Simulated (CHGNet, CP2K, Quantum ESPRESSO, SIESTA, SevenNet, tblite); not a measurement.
# Counterpoise by hand: graphene/Zr2CO2 MXene heterobilayer (77 atoms), CP2K double zeta, PBE+D3(BJ)

The cell holds 77 atoms (41 C, 18 Zr and 18 O). Recipe: 16 cells of graphene (a = 2.46 Å, strained +0.46 %) and 9 cells of Zr2CO2 MXene (a = 3.31 Å, -0.45 %) on one hexagonal cell, twist 0.00 deg; facing planes 3.07 Å apart; 16 Å of vacuum; displaced by a Gaussian of 0.01 Å.

Calculated with CP2K 2026.2: PBE+D3(BJ); DZVP-UZH, GTH-PBE potentials, 600 Ry; k-points Γ. All runs use one cell and frozen positions; the face is 84.62 Å².

```
                                              run  free energy (eV)
                                       whole cell        -37130.774
                                 lower part alone         -4961.431
                                 upper part alone        -32167.355
lower part, with the upper part's basis functions         -4961.489
upper part, with the lower part's basis functions        -32167.429
```

Task: Find the interaction energy per area with and without counterpoise, and the basis set superposition error of each part.

Worked:

Uncorrected: -37130.774 − (-4961.431) − (-32167.355) = -1.988 eV, or -23.5 meV/Å².

The added functions change the lower part by -4961.489 − (-4961.431) = -0.058 eV and the upper part by -32167.429 − (-32167.355) = -0.074 eV, both downwards, as a larger basis should.

Counterpoise: -37130.774 − (-4961.489) − (-32167.429) = -1.856 eV, or -21.9 meV/Å².

A plane-wave run of the same three cells (Quantum ESPRESSO, PBE+D3(BJ); plane waves, SSSP efficiency, 60/480 Ry; k-points Γ), whose basis doesn't follow the atoms, gives -1.800 eV, or -21.3 meV/Å². The uncorrected value lies 2.2 meV/Å² from it and the corrected one 0.7, on the same side.

Limits: the two programs also differ in potentials, and the geometry isn't a DFT minimum.

Measured cost of this study's runs, whether or not they are used above (PBE+D3(BJ), k-mesh 1×1×1), on shared hosts:

| program | run | formula | atoms | basis | hardware | runs | wall time |
| --- | --- | --- | --- | --- | --- | --- | --- |
| Quantum ESPRESSO's pw.x | SCF | Zr18C41O18 | 77 | – | 4 MPI ranks of Intel Xeon at 2.60GHz (Ice Lake) | 1 | 10 min |
| Quantum ESPRESSO's pw.x | SCF | C | 32 | – | 4 MPI ranks of Intel Xeon at 2.60GHz (Ice Lake) | 1 | 2.4 min |
| Quantum ESPRESSO's pw.x | SCF | Zr2CO2 | 45 | – | 4 MPI ranks of Intel Xeon at 2.60GHz (Ice Lake) | 1 | 6.6 min |

[Logs are printed without paths, hosts, clocks, repeated set-up lines and the standing remarks that a program may print on its own settings, such as how far it seeks lower states.]

[Hosts, paths, dates, database ids (printed as entryN), source tags and the programs' standing remarks are cut or masked in the printed files.]

[This study's Quantum ESPRESSO runs used version 7.5.]
